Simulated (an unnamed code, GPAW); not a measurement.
# A 7-layer slab of Os(0001): work function by functional and basis

Aim: the work function of both faces of a 7-layer slab of Os(0001), and its spread over functionals and bases.

Calculated with GPAW 26.7.0 and the unnamed code; unnamed-code plane waves; slab in vacuum with a dipole correction, relaxation, in the first sound run; inputs show where later runs differ.

## Step 1: Set-up

The cell holds 7 atoms: 7 Os. Cell: a = 2.740 Å, b = 2.740 Å, c = 26.979 Å, α = 90.0°, β = 90.0°, γ = 60.0°. Vacuum lies along c.

## Step 2: Relaxing the atoms

The atoms are relaxed first, since the surface dipole, and with it the work function, follows the positions of the outer layers. The lowest 3 atoms are held at bulk positions and keep their forces.

input.yaml reads:

```yaml
crystal:
  lattice:
    - [2.74, 0.0, 0.0]
    - [1.37, 2.3729096064, 0.0]
    - [0.0, 0.0, 26.97938]
  atoms:
    - { symbol: Os, position: [0.0, 0.0, 0.2594574078] }
    - { symbol: Os, position: [0.6666666667, 0.6666666667, 0.3396382719] }
    - { symbol: Os, position: [0.0, 0.0, 0.4198191359] }
    - { symbol: Os, position: [0.6666666667, 0.6666666667, 0.5] }
    - { symbol: Os, position: [0.0, 0.0, 0.5801808641] }
    - { symbol: Os, position: [0.6666666667, 0.6666666667, 0.6603617281] }
    - { symbol: Os, position: [0.0, 0.0, 0.7405425922] }
kpoints:
  mp_grid: { grid: [13, 13, 1] }
hamiltonian:
  xc: pbe
scf:
  occupations: { method: fermi_dirac, width: 0.1 }
efield:
  axis: 3
  dipole_correction: true
  ramp_width: 0.05
relax:
  f_tol: 0.02
  max_steps: 60
  constraints: [{ sites: [0, 1, 2] }]
output:
  write_potential: true
  write_density: true
  volumetric_format: npy
```

The run is started by

```
$ dft run input.yaml --threads 4 --pin off --max-ram 8192MiB --backend cpu --events-out ev --progress --plain --runs-dir out
```

Numbers of over 12 decimals in the logs are rounded to 6 here.

The log of the run:

```text
Engine: dft, aarch64-unknown-linux-gnu
Pseudopotentials: kind: paw
Pseudopotential: Os, paw, valence charge 16, recommended cutoff 420 eV (normal), Os.paw
Functional definition: PBE
  parameter kappa = 0.804
  parameter beta = 0.066725
  exchange = pbe_x(kappa = kappa, mu = beta*pi^2/3)
  correlation = pbe_c(beta = beta)
Crystal: 7 atoms, lattice volume = 175.414 Å³
Basis set: ecut = 420 eV, 3421 PW (Γ), exchange–correlation on 40×40×384 points (8 copies of the dense FFT grid, shifted against one another)
Bands: 68, of which v1, the nominal top of the filled ones, is band 56 counted from 1 (55 counted from 0)
Symmetry: 6 space group operations
k-points: 21 of 169 (time reversal used)
Non-local potential: Os, projectors of the file, l = 0: 3, l = 1: 2, l = 2: 2, l = 3: 1
PAW form: soft (Blöchl's): semilocal exchange-correlation on the pseudo side does not see the compensation charge
PAW one-centre angular grid: Os, 590 points (default); XC on 64 Gauss nodes
Initial density: superposition of atomic densities (neutral atoms: chi_scale 0, normalization atom), corrected by the library's trained network
Initial wavefunctions: pseudopotential atomic-orbital guess
Functional: x = pbe(κ = 0.804, μ = 0.219515), c = pbe(β = 0.066725)
SCF iter   1: F=—  HF=-79689.443651 eV  |F-HF|=—  |Δ(HF+E_count)|=         —  Δρ=8.15e-3  dr2=8.12e-1  ethr=1.77e-3  p=0.000 e·Å  D=3.69e-13 V/Å  ΔV_dip=-0.00 eV  dr2_dipole=7.37e-8  V_vac-E_F(+/−)=5.41/5.40 eV  ⟨swp⟩=8.2  Hψ=6562  notcnv=0  defer=4
efield: sawtooth ramp at fractional position 0.9750 (placed from the atoms, in the widest stretch of the axis that holds none; the zero of the levels goes with the place), width 0.0500; the density the first Hamiltonian is built on has a dipole p = 0.000 e·Å; the dipole correction subtracts the counter field D = 3.69e-13 V/Å, which shifts the + side's vacuum level by -0.00 eV against the − side's; the planar-averaged density in the ramp window peaks in size at 2.5e-4 e/Å³
preconditioner: auto → LDOS  [metal: Δε(μ)=0.046 eV  Ē_g=5.863 eV  σ=0.100 eV  W_gap=0.11  n_scr=20 (ndim 8)  ℏωp=21.0 eV  f_vac=0.389  D(μ)=5.33/eV (n_scr^D=20)  β→1.0]
SCF iter   2: F=—  HF=-79689.451695 eV  |F-HF|=—  |Δ(HF+E_count)|=   8.04e-3  Δρ=2.68e-3  dr2=2.99e-2  ethr=7.25e-4  p=0.000 e·Å  D=6.34e-6 V/Å  ΔV_dip=-0.00 eV  dr2_dipole=1.05e-7  V_vac-E_F(+/−)=5.35/5.35 eV  ⟨swp⟩=2.1  Hψ=1924  notcnv=0  defer=8
SCF iter   3: F=—  HF=-79689.447789 eV  |F-HF|=—  |Δ(HF+E_count)|=   3.91e-3  Δρ=1.45e-3  dr2=1.32e-2  ethr=2.67e-5  p=-0.000 e·Å  D=-1.67e-8 V/Å  ΔV_dip=0.00 eV  dr2_dipole=1.88e-8  V_vac-E_F(+/−)=5.41/5.41 eV  ⟨swp⟩=3.2  Hψ=3087  notcnv=0  defer=8
SCF iter   4: F=—  HF=-79689.444960 eV  |F-HF|=—  |Δ(HF+E_count)|=   2.83e-3  Δρ=2.28e-4  dr2=1.31e-4  ethr=1.18e-5  p=-0.000 e·Å  D=-1.82e-7 V/Å  ΔV_dip=0.00 eV  dr2_dipole=2.15e-10  V_vac-E_F(+/−)=5.38/5.38 eV  ⟨swp⟩=2.0  Hψ=2067  notcnv=0  defer=8
SCF iter   5: F=—  HF=-79689.445320 eV  |F-HF|=—  |Δ(HF+E_count)|=   3.61e-4  Δρ=7.89e-5  dr2=1.34e-5  ethr=1.17e-7  p=-0.000 e·Å  D=-2.20e-7 V/Å  ΔV_dip=0.00 eV  dr2_dipole=1.50e-12  V_vac-E_F(+/−)=5.38/5.38 eV  ⟨swp⟩=3.0  Hψ=2930  notcnv=0  defer=8
SCF iter   6: F=-79689.445324 eV  HF=-79689.445326 eV  |F-HF|=2.02e-6  |Δ(HF+E_count)|=   5.48e-6  Δρ=2.55e-5  dr2=3.79e-6  ethr=8.93e-9  p=-0.000 e·Å  D=-2.42e-7 V/Å  ΔV_dip=0.00 eV  dr2_dipole=1.44e-11  V_vac-E_F(+/−)=5.37/5.37 eV  ⟨swp⟩=13.3  Hψ=13171  notcnv=0
SCF 1 converged in 6 iterations: F = -79689.445324 eV  dr2 = 3.79e-6
  greatest PAW one-centre occupation: 1.000 electrons in one spin orbital (limit 2), on the Os atom at site 3 (counted from 0), in its partial waves of l = 0
relax step   1: F+E_penalty+E_count = -79689.44532392 eV  Δ(F+E_penalty+E_count) = +0.000e0 eV  max|allowed force component| = 8.102e-1 eV/Å  Δτ_max = 0.0000 Å  (6 SCF iters, dr2 threshold 1.00e-5 eV, accepted)
Initial density: handed on by an earlier stage of this run
Initial wavefunctions: those handed on with the density
iter 1 solved again at ethr=2.72e-4 eV; its pass at ethr=3.10e-3 eV (dr2=3.05e-1 eV) is discarded
SCF iter   1: F=—  HF=-79689.423655 eV  |F-HF|=—  |Δ(HF+E_count)|=         —  Δρ=7.81e-3  dr2=2.96e-1  ethr=2.72e-4  p=-0.000 e·Å  D=-7.68e-7 V/Å  ΔV_dip=0.00 eV  dr2_dipole=3.24e-3  V_vac-E_F(+/−)=5.36/5.36 eV  ⟨swp⟩=2.0  Hψ=5350  notcnv=0  defer=7
efield: sawtooth ramp at fractional position 0.9750 (handed on by an earlier solve), width 0.0500; the density the first Hamiltonian is built on has a dipole p = -0.000 e·Å; the dipole correction subtracts the counter field D = -7.68e-7 V/Å, which shifts the + side's vacuum level by +0.00 eV against the − side's; the planar-averaged density in the ramp window peaks in size at 5.3e-6 e/Å³
preconditioner: auto → LDOS  [metal: Δε(μ)=0.045 eV  Ē_g=5.859 eV  σ=0.100 eV  W_gap=0.11  n_scr=20 (ndim 8)  ℏωp=21.0 eV  f_vac=0.390  D(μ)=5.28/eV (n_scr^D=20)  β→1.0]
SCF iter   2: F=—  HF=-79689.416595 eV  |F-HF|=—  |Δ(HF+E_count)|=   7.06e-3  Δρ=3.39e-3  dr2=4.94e-2  ethr=2.64e-4  p=0.006 e·Å  D=5.97e-3 V/Å  ΔV_dip=-0.16 eV  dr2_dipole=1.65e-3  V_vac-E_F(+/−)=5.22/5.38 eV  ⟨swp⟩=2.1  Hψ=2251  notcnv=0  defer=7
SCF iter   3: F=—  HF=-79689.409736 eV  |F-HF|=—  |Δ(HF+E_count)|=   6.86e-3  Δρ=1.74e-3  dr2=2.06e-2  ethr=4.41e-5  p=0.003 e·Å  D=2.59e-3 V/Å  ΔV_dip=-0.07 eV  dr2_dipole=1.49e-5  V_vac-E_F(+/−)=5.31/5.38 eV  ⟨swp⟩=3.0  Hψ=2980  notcnv=0  defer=7
SCF iter   4: F=—  HF=-79689.405895 eV  |F-HF|=—  |Δ(HF+E_count)|=   3.84e-3  Δρ=5.45e-4  dr2=1.48e-3  ethr=1.84e-5  p=0.004 e·Å  D=3.63e-3 V/Å  ΔV_dip=-0.10 eV  dr2_dipole=4.29e-8  V_vac-E_F(+/−)=5.28/5.38 eV  ⟨swp⟩=2.1  Hψ=2072  notcnv=0  defer=7
SCF iter   5: F=—  HF=-79689.405640 eV  |F-HF|=—  |Δ(HF+E_count)|=   2.55e-4  Δρ=1.18e-4  dr2=6.88e-5  ethr=1.32e-6  p=0.004 e·Å  D=4.09e-3 V/Å  ΔV_dip=-0.11 eV  dr2_dipole=2.01e-6  V_vac-E_F(+/−)=5.27/5.38 eV  ⟨swp⟩=2.1  Hψ=2247  notcnv=0  defer=7
SCF iter   6: F=-79689.405619 eV  HF=-79689.405627 eV  |F-HF|=8.13e-6  |Δ(HF+E_count)|=   1.23e-5  Δρ=3.93e-5  dr2=9.77e-6  ethr=3.66e-8  p=0.004 e·Å  D=4.24e-3 V/Å  ΔV_dip=-0.11 eV  dr2_dipole=1.20e-6  V_vac-E_F(+/−)=5.26/5.38 eV  ⟨swp⟩=14.1  Hψ=15373  notcnv=0
SCF 2 converged in 6 iterations: F = -79689.405619 eV  dr2 = 9.77e-6
  greatest PAW one-centre occupation: 1.000 electrons in one spin orbital (limit 2), on the Os atom at site 5 (counted from 0), in its partial waves of l = 0
[...]
preconditioner: auto → LDOS  [metal: Δε(μ)=0.057 eV  Ē_g=5.848 eV  σ=0.100 eV  W_gap=0.14  n_scr=20 (ndim 8)  ℏωp=21.0 eV  f_vac=0.390  D(μ)=5.28/eV (n_scr^D=20)  β→1.0]
SCF iter   2: F=—  HF=-79689.480880 eV  |F-HF|=—  |Δ(HF+E_count)|=   5.91e-3  Δρ=1.65e-3  dr2=8.99e-3  ethr=1.06e-4  p=0.002 e·Å  D=1.73e-3 V/Å  ΔV_dip=-0.05 eV  dr2_dipole=5.36e-5  V_vac-E_F(+/−)=5.33/5.38 eV  ⟨swp⟩=2.1  Hψ=2170  notcnv=0  defer=8
SCF iter   3: F=—  HF=-79689.479665 eV  |F-HF|=—  |Δ(HF+E_count)|=   1.22e-3  Δρ=9.22e-4  dr2=5.12e-3  ethr=8.03e-6  p=0.003 e·Å  D=3.15e-3 V/Å  ΔV_dip=-0.09 eV  dr2_dipole=4.81e-5  V_vac-E_F(+/−)=5.29/5.38 eV  ⟨swp⟩=3.0  Hψ=2973  notcnv=0  defer=8
SCF iter   4: F=—  HF=-79689.478523 eV  |F-HF|=—  |Δ(HF+E_count)|=   1.14e-3  Δρ=2.53e-4  dr2=2.31e-4  ethr=4.57e-6  p=0.002 e·Å  D=2.49e-3 V/Å  ΔV_dip=-0.07 eV  dr2_dipole=4.22e-5  V_vac-E_F(+/−)=5.31/5.37 eV  ⟨swp⟩=2.0  Hψ=2063  notcnv=0  defer=8
SCF iter   5: F=—  HF=-79689.478470 eV  |F-HF|=—  |Δ(HF+E_count)|=   5.32e-5  Δρ=6.28e-5  dr2=1.40e-5  ethr=2.06e-7  p=0.002 e·Å  D=2.30e-3 V/Å  ΔV_dip=-0.06 eV  dr2_dipole=4.64e-6  V_vac-E_F(+/−)=5.31/5.37 eV  ⟨swp⟩=2.3  Hψ=2252  notcnv=0  defer=8
SCF iter   6: F=—  HF=-79689.478817 eV  |F-HF|=—  |Δ(HF+E_count)|=   3.48e-4  Δρ=2.55e-5  dr2=3.55e-6  ethr=1.25e-8  p=0.002 e·Å  D=2.20e-3 V/Å  ΔV_dip=-0.06 eV  dr2_dipole=1.15e-7  V_vac-E_F(+/−)=5.31/5.37 eV  ⟨swp⟩=3.1  Hψ=2719  notcnv=0  defer=8
SCF iter   7: F=—  HF=-79689.478817 eV  |F-HF|=—  |Δ(HF+E_count)|=   2.27e-7  Δρ=7.76e-6  dr2=3.07e-7  ethr=3.17e-9  p=0.002 e·Å  D=2.13e-3 V/Å  ΔV_dip=-0.06 eV  dr2_dipole=1.40e-8  V_vac-E_F(+/−)=5.32/5.37 eV  ⟨swp⟩=2.7  Hψ=2274  notcnv=0  defer=8
SCF iter   8: F=-79689.478817 eV  HF=-79689.478818 eV  |F-HF|=5.26e-8  |Δ(HF+E_count)|=   8.59e-8  Δρ=3.24e-6  dr2=7.57e-8  ethr=8.93e-11  p=0.002 e·Å  D=2.10e-3 V/Å  ΔV_dip=-0.06 eV  dr2_dipole=2.93e-9  V_vac-E_F(+/−)=5.32/5.37 eV  ⟨swp⟩=11.6  Hψ=11203  notcnv=0
SCF 3 converged in 8 iterations: F = -79689.478817 eV  dr2 = 7.57e-8
relax step   3: F+E_penalty+E_count = -79689.47881747 eV  Δ(F+E_penalty+E_count) = -3.349e-2 eV  max|allowed force component| = 1.064e-1 eV/Å  Δτ_max = 0.0684 Å  (8 SCF iters, accepted)
[...]
relax step   4: F+E_penalty+E_count = -79689.47921634 eV  Δ(F+E_penalty+E_count) = -3.989e-4 eV  max|allowed force component| = 7.068e-3 eV/Å  Δτ_max = 0.0072 Å  (5 SCF iters, dr2 threshold 7.08e-7 eV, accepted)
iter 1 solved again at ethr=1.71e-10 eV; its pass at ethr=3.10e-3 eV (dr2=1.92e-7 eV) is discarded
SCF iter   1: F=—  HF=-79689.479215 eV  |F-HF|=—  |Δ(HF+E_count)|=         —  Δρ=7.97e-6  dr2=1.92e-7  ethr=1.71e-10  p=0.002 e·Å  D=1.84e-3 V/Å  ΔV_dip=-0.05 eV  dr2_dipole=1.29e-8  V_vac-E_F(+/−)=5.32/5.37 eV  ⟨swp⟩=1.1  Hψ=3489  notcnv=0  defer=8
efield: sawtooth ramp at fractional position 0.9750 (handed on by an earlier solve), width 0.0500; the density the first Hamiltonian is built on has a dipole p = 0.002 e·Å; the dipole correction subtracts the counter field D = 1.84e-3 V/Å, which shifts the + side's vacuum level by -0.05 eV against the − side's; the planar-averaged density in the ramp window peaks in size at 5.9e-6 e/Å³
preconditioner: auto → LDOS  [metal: Δε(μ)=0.053 eV  Ē_g=5.843 eV  σ=0.100 eV  W_gap=0.13  n_scr=20 (ndim 8)  ℏωp=21.0 eV  f_vac=0.390  D(μ)=5.28/eV (n_scr^D=20)  β→1.0]
SCF iter   2: F=—  HF=-79689.479217 eV  |F-HF|=—  |Δ(HF+E_count)|=   1.09e-6  Δρ=7.99e-6  dr2=3.79e-7  ethr=1.71e-10  p=0.002 e·Å  D=1.85e-3 V/Å  ΔV_dip=-0.05 eV  dr2_dipole=1.60e-8  V_vac-E_F(+/−)=5.32/5.37 eV  ⟨swp⟩=2.5  Hψ=2565  notcnv=0  defer=8
SCF iter   3: F=-79689.479216 eV  HF=-79689.479216 eV  |F-HF|=2.61e-8  |Δ(HF+E_count)|=   7.63e-8  Δρ=1.97e-6  dr2=2.75e-8  ethr=8.93e-11  p=0.002 e·Å  D=1.85e-3 V/Å  ΔV_dip=-0.05 eV  dr2_dipole=5.34e-9  V_vac-E_F(+/−)=5.32/5.37 eV  ⟨swp⟩=9.9  Hψ=11830  notcnv=0
SCF 5 converged in 3 iterations: F = -79689.479216 eV  dr2 = 2.75e-8
relax step   5: F+E_penalty+E_count = -79689.47921644 eV  Δ(F+E_penalty+E_count) = -9.577e-8 eV  max|allowed force component| = 6.890e-3 eV/Å  Δτ_max = 0.0000 Å  (3 SCF iters, accepted)
NSCF: frozen V_eff on 21 k-points
the band table was solved once a step of the walk had ended and its energy, with any forces and stress, was formed, with the checks that follow a solve (6558 applications of the Hamiltonian). They found nothing against the state; the energy, forces and stress were not computed again (output.eigenvalues in the input reference)
WARN: The output density's exchange-correlation potential varies sharply where the density is thin. Do not read a vacuum level from v_tot or v_xc, or from such a field of the output density. On a cell that repeats whose density bears no net charge and no dipole along the vacuum's axis use v_es (v_loc + v_h of the components); under efield.dipole_correction with no amplitude use v_es + v_field, which holds any externa [...]
SCF converged after 3 iterations
Free energy (F): -79689.479216 eV
Harris-Foulkes:  -79689.479216 eV  (|F-HF|=2.61e-8)
Internal energy: -79689.303240 eV  (E = F + TS)
E sigma→0 (E₀):  -79689.391228 eV
Entropy (-TS):   -0.175977 eV (-25.140 meV/atom)
Fermi energy:    12.216858 eV
Dipole field:    D = 0.001954 V/Å  (p = 0.001895 e·Å, saw-weighted, corrected)
Work function:   Φ+ = 5.3221 eV   Φ− = 5.3749 eV
Levels:          The Fermi level and band energies are counted from a zero that moves with the ramp; work functions are not
--- Per-component energies (eV) ---
  E_band       = -1985.005536
  E_kinetic    = 3927.405945
  E_local      = -157741.914899  (includes V_loc(G=0)·N_el)
  E_nonlocal   = -13.858045
  E_hartree    = 77646.250286
  E_xc         = -1863.595105
  E_vxc        = -1983.801161  (∫ρ·V_xc dr)
  E_paw        = -63081.778499  (= ΣΔE_a)
  E_vpaw       = -1465.327339  (= ΣTr[D̂ρ^β])
  E_aug_tail   = -0.000605  (compensation charges beyond the density's cutoff)
  E_efield     = 0.000002  (sawtooth field / dipole correction)
  E_vefield    = -0.004876  (∫n·V_field dr)
  E_ewald      = 61438.187680
  E_smearing   = -0.175977  (= −TS)
  E_closure    = 0.000000  (closes the sum)
  Σ components = -79689.479216   (vs F -79689.479216, Δ=0.00e0)
--- Forces (eV/Å), atoms counted from 1 ---
  atom   1  Os     0.00000000     0.00000000     0.71627518
  atom   2  Os    -0.00000000    -0.00000000    -0.74391416
  atom   3  Os    -0.00000000     0.00000000     0.02506673
  atom   4  Os     0.00000000    -0.00000000     0.00166063
  atom   5  Os    -0.00000000     0.00000000     0.00688959
  atom   6  Os    -0.00000000    -0.00000000    -0.00409626
  atom   7  Os     0.00000000     0.00000000    -0.00188689
  max |Σ_I F_I| component: 5.19e-6 eV/Å
--- Band table (eV; the first three rows and the last of 21) ---
  k-point 0: bands = [... 52 lower, 10.0481, 10.0481, 10.6640, 11.0175, 11.0175, 11.6241, 11.6241, 12.1030, ... 8 higher]
  k-point 1: bands = [... 52 lower, 10.0366, 10.2260, 10.5241, 10.8732, 10.9224, 11.3696, 11.5516, 11.7324, ... 8 higher]
  k-point 2: bands = [... 52 lower, 10.2319, 10.2998, 10.5348, 10.7255, 10.8397, 10.9945, 11.3714, 11.5225, ... 8 higher]
  k-point 20: bands = [... 52 lower, 10.8884, 11.6391, 12.7568, 13.0552, 13.1147, 13.4225, 13.7118, 13.7511, ... 8 higher]
--- Relaxed structure (5 steps of the walk, 4 accepted, 0 SCFs on fresh bases) ---
  F+E_penalty+E_count = -79689.47921644 eV   max|allowed force component| = 6.890e-3 eV/Å
  atoms:
    - { symbol: Os, position: [0, 0, 0.259457] }
    - { symbol: Os, position: [0.666667, 0.666667, 0.3396382719] }
    - { symbol: Os, position: [0, 0, 0.419819] }
    - { symbol: Os, position: [0.666667, 0.666667, 0.500984] }
    - { symbol: Os, position: [0, 0, 0.582217] }
    - { symbol: Os, position: [0.666667, 0.666667, 0.662879] }
    - { symbol: Os, position: [0, 0, 0.740790] }
```

Elapsed: 23 s, on 4 threads of Arm Neoverse V2, shared host; peak memory 0.63 GiB.

Relaxation path:

```csv
step,energy less that of the first step (eV),largest force component (eV/Å)
1,0.0000,0.8102
2,0.0397,1.3718
3,-0.0335,0.1064
4,-0.0339,0.0071
5,-0.0339,0.0069
```

Relaxation step 2 was tried and not accepted.

Forces are held to the 6 operations that the run works with; a distortion that breaks them can't arise in this run.

The atoms that moved most (Å):

```csv
atom,dx,dy,dz,length
Os6,0.000,0.000,0.068,0.068
Os5,0.000,0.000,0.055,0.055
Os4,0.000,0.000,0.027,0.027
Os7,0.000,0.000,0.007,0.007
```

This step gave:

```yaml
free_energy: -79689.4792 eV
smearing_term_ts: 0.1760 eV
symmetry_operations: 6
upper_work_function: 5.322 eV
lower_work_function: 5.375 eV
dipole_along_the_normal: 0.001895 e·Å
dipole_field: 0.001954 V/Å
vacuum_level_above: 17.54 eV
vacuum_level_below: 17.59 eV
```

The electrostatic potential energy of an electron (with the applied field's), less the Fermi level, planar mean by z:

```csv
z (Å),"electrostatic potential energy of an electron (with the applied field's), less the Fermi level, planar mean (eV)"
0.0,5.35
0.5,5.37
1.0,5.37
1.5,5.37
2.0,5.37
2.5,5.37
3.0,5.37
3.5,5.36
4.0,5.34
4.5,5.25
5.0,4.92
5.5,3.73
6.0,-0.819
6.5,-13.8
7.0,-21.5
7.5,-14.1
8.0,-3.11
8.5,-10.2
9.0,-21.3
9.5,-18.4
10.0,-5.87
10.5,-6.08
11.0,-18.6
11.5,-21.0
12.0,-9.78
12.5,-2.99
13.0,-14.0
13.5,-22.0
14.0,-14.9
14.5,-3.35
15.0,-8.84
15.5,-20.5
16.0,-19.2
16.5,-6.81
17.0,-4.83
17.5,-17.5
18.0,-21.8
18.5,-11.6
19.0,-3.96
19.5,-14.7
20.0,-21.5
20.5,-13.5
21.0,-0.677
21.5,3.73
22.0,4.88
22.5,5.20
23.0,5.29
23.5,5.31
24.0,5.32
24.5,5.32
25.0,5.32
25.5,5.32
26.0,5.32
26.5,5.33
```

Valence density, planar mean against z:

z (Å), valence density, planar mean (e/Å³) and a bar:
```
      3.0       0.00 
      3.5       0.00 
      4.0       0.00 
      4.5       0.00 
      5.0       0.02 
      5.5       0.06 #
      6.0       0.24 ####
      6.5       1.14 #################
      7.0       2.00 ##############################
      7.5       1.17 #################
      8.0       0.43 ######
      8.5       0.77 ############
      9.0       1.91 #############################
      9.5       1.58 ########################
     10.0       0.52 ########
     10.5       0.53 ########
     11.0       1.61 ########################
     11.5       1.89 ############################
     12.0       0.75 ###########
     12.5       0.41 ######
     13.0       1.12 #################
     13.5       2.01 ##############################
     14.0       1.21 ##################
     14.5       0.42 ######
     15.0       0.69 ##########
     15.5       1.84 ###########################
     16.0       1.69 #########################
     16.5       0.57 #########
     17.0       0.47 #######
     17.5       1.47 ######################
     18.0       1.96 #############################
     18.5       0.88 #############
     19.0       0.47 #######
     19.5       1.21 ##################
     20.0       1.99 ##############################
     20.5       1.10 #################
     21.0       0.23 ###
     21.5       0.06 #
     22.0       0.02 
     22.5       0.00 
     23.0       0.00 
     23.5       0.00 
     24.0       0.00
```

The relaxation lowered the energy of the cell by 0.0339 eV.

(Continued in part 2 of 3.)

[Logs are printed without paths, hosts, clocks, repeated set-up lines and the standing remarks that a program may print on its own settings, such as how far it seeks lower states.]

[Hosts, paths, dates, database ids (printed as entryN), source tags and the programs' standing remarks are cut or masked in the printed files.]
